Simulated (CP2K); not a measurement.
# Core excitations of silylbenzene, part 2 of 2

Aim: the absorption lines of gas-phase silylbenzene (C K edge), atom by atom, and how they depend on functional, basis and the core-level correction.

CP2K 2026.2; core excitations of silylbenzene by linear-response TDDFT with core-valence separation.

So far. Step 2 (Geometry): The optimisation converged. Bond lengths (Å): Si1–C2 1.869, C2–C3 1.407, C2–C7 1.409, C3–C4 1.399, C4–C5 1.398, C5–C6 1.400, C6–C7 1.397, Si–H 1.492, C–H 1.091 to 1.092.

**4. GW2X correction, C K edge**

Level of this step: core excitations by linear-response TDDFT with core-valence separation, all-electron GAPW, PBEh(45%), GW2X correction of the core level (CP2K).

Changed: GW2X switched on. The orbitals of the earlier run with this functional and basis are copied in, so most of the SCF is skipped.

Input file run.inp:

```
&GLOBAL
  PROJECT mol
  RUN_TYPE ENERGY
  PRINT_LEVEL LOW
  PREFERRED_DIAG_LIBRARY SCALAPACK
&END GLOBAL
&FORCE_EVAL
  &DFT
    BASIS_SET_FILE_NAME EMSL_BASIS_SETS
    POTENTIAL_FILE_NAME POTENTIAL
    AUTO_BASIS RI_XAS MEDIUM
    CHARGE 0
    &MGRID
      CUTOFF 300
      REL_CUTOFF 50
      NGRIDS 5
    &END MGRID
    &QS
      METHOD GAPW
    &END QS
    &POISSON
      PERIODIC NONE
      PSOLVER WAVELET
    &END POISSON
    &SCF
      SCF_GUESS RESTART
      EPS_SCF 1.0E-07
      MAX_SCF 60
    &END SCF
    &XC
      &XC_FUNCTIONAL
        &HYB_GGA_XC_PBEH
          _BETA 0.45
        &END HYB_GGA_XC_PBEH
      &END XC_FUNCTIONAL
      &HF
        FRACTION 0.45
        &MEMORY
          MAX_MEMORY 4800
        &END MEMORY
      &END HF
    &END XC
    &XAS_TDP
      &DONOR_STATES
        DEFINE_EXCITED BY_INDEX
        ATOM_LIST 2 3 4 5
        STATE_TYPES 1s 1s 1s 1s
        N_SEARCH 11
        LOCALIZE
      &END DONOR_STATES
      TAMM_DANCOFF T
      N_EXCITED 30
      GRID C 150 200
      &KERNEL
        RI_REGION 3
        &XC_FUNCTIONAL
          &HYB_GGA_XC_PBEH
            _BETA 0.45
          &END HYB_GGA_XC_PBEH
        &END XC_FUNCTIONAL
        &EXACT_EXCHANGE
          FRACTION 0.45
        &END EXACT_EXCHANGE
      &END KERNEL
      &GW2X
      &END GW2X
    &END XAS_TDP
    &LOCALIZE
    &END LOCALIZE
  &END DFT
  &SUBSYS
    &CELL
      ABC 15 15 15
      PERIODIC NONE
    &END CELL
    &TOPOLOGY
      &CENTER_COORDINATES
      &END CENTER_COORDINATES
    &END TOPOLOGY
    &COORD
      Si    2.465131   -0.021086    0.223982
      C     0.603604   -0.010844    0.055072
      C    -0.119072   -1.204658   -0.127039
      C    -1.511778   -1.191773   -0.254223
      C    -2.206731    0.019766   -0.200605
      C    -1.505872    1.217857   -0.020634
      C    -0.115147    1.200118    0.105684
      H     3.100745    0.772781   -0.869171
      H     2.970886   -1.422822    0.158010
      H     2.881474    0.582770    1.524247
      H     0.411954   -2.157440   -0.170559
      H    -2.054785   -2.127121   -0.394548
      H    -3.292782    0.032914   -0.298579
      H    -2.044193    2.165502    0.022109
      H     0.416565    2.144037    0.246254
    &END COORD
    &KIND Si
      BASIS_SET aug-pc-1
      POTENTIAL ALL
    &END KIND
    &KIND C
      BASIS_SET aug-pc-1
      POTENTIAL ALL
    &END KIND
    &KIND H
      BASIS_SET aug-pc-1
      POTENTIAL ALL
    &END KIND
  &END SUBSYS
&END FORCE_EVAL
```

The run is started by

```sh
$ OMP_NUM_THREADS=2 cp2k.psmp -i run.inp -o run.out
```

Numbers of over 12 decimals in the logs are rounded to 6 here.

What it wrote:

```text
 [... SCF ...]
 Total energy:                                              -522.540978
 [...]
  # Start of calculations for donor state of type 1s for atom   3 of kind C
    The following localized MO(s) have been associated with the donor state(s)
    based on the overlap with the components of a minimal STO basis:
                                             Spin   MO index     overlap(sum)
                                                1          3          0.98450
    The next best overlap for spin 1 is 0.00000 for MO with index    1
    Mulliken population analysis retricted to the associated MO(s) yields:
                                                  Spin  MO index     charge
                                                     1         3      0.984
    - GW2X correction for donor MO with spin  1 and MO index    3:
                             iteration                convergence (eV)
                                     1                       11.333517
                                     2                        2.408668
                                     3                        0.040285
                                     4                        0.000010
      Final GW2X shift for this donor MO (eV):   5.269744
    Calculations done:
    First singlet XAS excitation energy (eV):                286.346948
    Ionization potentials for XPS (GW2X):                    291.343385
  # Start of calculations for donor state of type 1s for atom   4 of kind C
    The following localized MO(s) have been associated with the donor state(s)
    based on the overlap with the components of a minimal STO basis:
                                             Spin   MO index     overlap(sum)
                                                1          6          0.98729
    The next best overlap for spin 1 is 0.00000 for MO with index    1
    Mulliken population analysis retricted to the associated MO(s) yields:
                                                  Spin  MO index     charge
                                                     1         6      0.987
    - GW2X correction for donor MO with spin  1 and MO index    6:
                             iteration                convergence (eV)
[...]
Final GW2X shift for this donor MO (eV):   5.355564
    Calculations done:
    First singlet XAS excitation energy (eV):                286.487251
    Ionization potentials for XPS (GW2X):                    291.336418
  # Computing the RI 3-center Exchange integrals for batch    2(/   2) of 2 atoms of kind: C
  # Start of calculations for donor state of type 1s for atom   2 of kind C
    The following localized MO(s) have been associated with the donor state(s)
    based on the overlap with the components of a minimal STO basis:
                                             Spin   MO index     overlap(sum)
                                                1          7          0.98731
    The next best overlap for spin 1 is 0.00000 for MO with index    1
    Mulliken population analysis retricted to the associated MO(s) yields:
                                                  Spin  MO index     charge
                                                     1         7      0.987
    - GW2X correction for donor MO with spin  1 and MO index    7:
                             iteration                convergence (eV)
[...]
Final GW2X shift for this donor MO (eV):   4.801135
    Calculations done:
    First singlet XAS excitation energy (eV):                285.675891
    Ionization potentials for XPS (GW2X):                    290.614601
  # Start of calculations for donor state of type 1s for atom   5 of kind C
    The following localized MO(s) have been associated with the donor state(s)
    based on the overlap with the components of a minimal STO basis:
                                             Spin   MO index     overlap(sum)
                                                1          4          0.98736
    The next best overlap for spin 1 is 0.00000 for MO with index    1
    Mulliken population analysis retricted to the associated MO(s) yields:
                                                  Spin  MO index     charge
                                                     1         4      0.987
    - GW2X correction for donor MO with spin  1 and MO index    4:
                             iteration                convergence (eV)
[...]
3                        0.039060
                                     4                        0.000009
      Final GW2X shift for this donor MO (eV):   5.359893
    Calculations done:
    First singlet XAS excitation energy (eV):                286.380539
    Ionization potentials for XPS (GW2X):                    291.408669
  !===========================================================================!
  !     End of TDDFPT driven X-rays absorption spectroscopy calculations      !
  !===========================================================================!
 ENERGY| Total FORCE_EVAL ( QS ) energy [hartree]           -520.720103
```

The job ended after 63 s (2 threads of Arm Neoverse V1, shared host; peak memory 3.6 GiB).

The closing ENERGY line (-520.720 Ha) differs from the SCF total energy (-522.541 Ha); it is printed after the GW2X step and isn't used here.

Against PBEh(45%) in aug-pc-1, the leading lines move by +4.80 eV (C2, to 285.68), +5.27 eV (C3, to 286.35), +5.36 eV (C4, to 286.49) and +5.36 eV (C5, to 286.38).

| atom | GW2X shift (eV) | core ionisation energy (eV) | leading line (eV) | term value (eV) |
| --- | --- | --- | --- | --- |
| C2 | 4.80 | 290.61 | 285.68 | 4.93 |
| C3 | 5.27 | 291.34 | 286.35 | 4.99 |
| C4 | 5.36 | 291.34 | 286.49 | 4.85 |
| C5 | 5.36 | 291.41 | 286.38 | 5.03 |

**5. Another basis, C K edge**

Changed: basis from aug-pc-1 to pc-1.

Input file run.inp:

```
&GLOBAL
  PROJECT mol
  RUN_TYPE ENERGY
  PRINT_LEVEL LOW
  PREFERRED_DIAG_LIBRARY SCALAPACK
&END GLOBAL
&FORCE_EVAL
  &DFT
    BASIS_SET_FILE_NAME EMSL_BASIS_SETS
    POTENTIAL_FILE_NAME POTENTIAL
    AUTO_BASIS RI_XAS MEDIUM
    CHARGE 0
    &MGRID
      CUTOFF 300
      REL_CUTOFF 50
      NGRIDS 5
    &END MGRID
    &QS
      METHOD GAPW
    &END QS
    &POISSON
      PERIODIC NONE
      PSOLVER WAVELET
    &END POISSON
    &SCF
      SCF_GUESS ATOMIC
      EPS_SCF 1.0E-07
      MAX_SCF 60
    &END SCF
    &XC
      &XC_FUNCTIONAL
        &HYB_GGA_XC_PBEH
          _BETA 0.45
        &END HYB_GGA_XC_PBEH
      &END XC_FUNCTIONAL
      &HF
        FRACTION 0.45
        &MEMORY
          MAX_MEMORY 4800
        &END MEMORY
      &END HF
    &END XC
    &XAS_TDP
      &DONOR_STATES
        DEFINE_EXCITED BY_INDEX
        ATOM_LIST 2 3 4 5
        STATE_TYPES 1s 1s 1s 1s
        N_SEARCH 11
        LOCALIZE
      &END DONOR_STATES
      TAMM_DANCOFF T
      N_EXCITED 30
      GRID C 150 200
      &KERNEL
        RI_REGION 3
        &XC_FUNCTIONAL
          &HYB_GGA_XC_PBEH
            _BETA 0.45
          &END HYB_GGA_XC_PBEH
        &END XC_FUNCTIONAL
        &EXACT_EXCHANGE
          FRACTION 0.45
        &END EXACT_EXCHANGE
      &END KERNEL
    &END XAS_TDP
    &LOCALIZE
    &END LOCALIZE
  &END DFT
  &SUBSYS
    &CELL
      ABC 15 15 15
      PERIODIC NONE
    &END CELL
    &TOPOLOGY
      &CENTER_COORDINATES
      &END CENTER_COORDINATES
    &END TOPOLOGY
    &COORD
      Si    2.465131   -0.021086    0.223982
      C     0.603604   -0.010844    0.055072
      C    -0.119072   -1.204658   -0.127039
      C    -1.511778   -1.191773   -0.254223
      C    -2.206731    0.019766   -0.200605
      C    -1.505872    1.217857   -0.020634
      C    -0.115147    1.200118    0.105684
      H     3.100745    0.772781   -0.869171
      H     2.970886   -1.422822    0.158010
      H     2.881474    0.582770    1.524247
      H     0.411954   -2.157440   -0.170559
      H    -2.054785   -2.127121   -0.394548
      H    -3.292782    0.032914   -0.298579
      H    -2.044193    2.165502    0.022109
      H     0.416565    2.144037    0.246254
    &END COORD
    &KIND Si
      BASIS_SET pc-1
      POTENTIAL ALL
    &END KIND
    &KIND C
      BASIS_SET pc-1
      POTENTIAL ALL
    &END KIND
    &KIND H
      BASIS_SET pc-1
      POTENTIAL ALL
    &END KIND
  &END SUBSYS
&END FORCE_EVAL
```

What it wrote:

```text
 [... SCF ...]
 Total energy:                                              -522.529684
 [...]
  # Start of calculations for donor state of type 1s for atom   3 of kind C
    The following localized MO(s) have been associated with the donor state(s)
    based on the overlap with the components of a minimal STO basis:
                                             Spin   MO index     overlap(sum)
                                                1          3          0.99667
[...]
Mulliken population analysis retricted to the associated MO(s) yields:
                                                  Spin  MO index     charge
                                                     1         4      0.997
    Calculations done:
    First singlet XAS excitation energy (eV):                280.939438
  !===========================================================================!
  !     End of TDDFPT driven X-rays absorption spectroscopy calculations      !
  !===========================================================================!
 ENERGY| Total FORCE_EVAL ( QS ) energy [hartree]           -522.529684
```

Elapsed: 69 s, on 2 threads; peak memory 1.9 GiB; 1.9 min of CPU time.

Against PBEh(45%) in aug-pc-1, the leading lines move by -0.08 eV (C2, to 280.80), -0.06 eV (C3, to 281.02), -0.08 eV (C4, to 281.05) and -0.08 eV (C5, to 280.94). The next line of C2 over the strength cut lies 3.34 eV higher, against 3.12.

| atom | energy (eV) | states | strength, one atom |
| --- | --- | --- | --- |
| C2 (bonded to 2 C and Si) | 280.80 | 1 | 0.0489 |
|  | 284.14 | 1 | 0.0184 |
|  | 285.62 | 1 | 0.0085 |
|  | 285.99 | 1 | 0.0065 |
| C3 (bonded to 2 C and H) | 281.02 | 1 | 0.0562 |
|  | 284.67 | 1 | 0.0183 |
|  | 286.11 | 1 | 0.0021 |
|  | 286.28 | 1 | 0.0036 |
| C4 (bonded to 2 C and H) | 281.05 | 1 | 0.0543 |
|  | 284.64 | 1 | 0.0190 |
|  | 286.09 | 1 | 0.0039 |
|  | 286.59 | 1 | 0.0061 |
| C5 (bonded to 2 C and H) | 280.94 | 1 | 0.0548 |
|  | 284.71 | 1 | 0.0194 |
|  | 286.22 | 1 | 0.0044 |
|  | 286.76 | 2 | 0.0072 |

**6. The C K edge level by level**

| level | exact exchange (%) | C2 (eV) | C3 (eV) | C4 (eV) | C5 (eV) |
| --- | --- | --- | --- | --- | --- |
| PBEh(45%) | 45 | 280.88 | 281.08 | 281.13 | 281.02 |
| PBEh(45%) + GW2X | 45 | 285.68 | 286.35 | 286.49 | 286.38 |

Leading lines.

**7. Outcome**

```json
{
  "C 1s ionisation energy, PBEh(45%) + GW2X": "C2 290.61, C3 291.34, C4 291.34 and C5 291.41 eV",
  "C K edge, leading lines, PBEh(45%) + GW2X": "C2 285.68 eV, C3 286.35 eV, C4 286.49 eV and C5 286.38 eV"
}
```

What this shows: At PBEh(45%) + GW2X the leading lines run from C2 (bonded to 2 C and Si) to C4 (bonded to 2 C and H) over 0.81 eV. Not shown: BHandHLYP at the C K edge, which gave a spurious low root or one that runs against the share of exact exchange. Lines are vertical, at one geometry, with no vibrational structure. GW2X ionisation energies and lines can be off by 1 to 2 eV either way, and a good line position may hide errors that cancel. Atoms with the same bonds but other surroundings in this conformer are left out. These values hold no scalar relativity, about 0.1 eV for C 1s. Rydberg lines, and the discretised continuum above threshold, depend on the basis and the box.

[Banner, clock and machine lines of the logs are left out without a mark of their own.]

[Logs are printed without paths, hosts, clocks, repeated set-up lines and the standing remarks that a program may print on its own settings, such as how far it seeks lower states.]

[Hosts, paths, dates, database ids (printed as entryN), source tags and the programs' standing remarks are cut or masked in the printed files.]
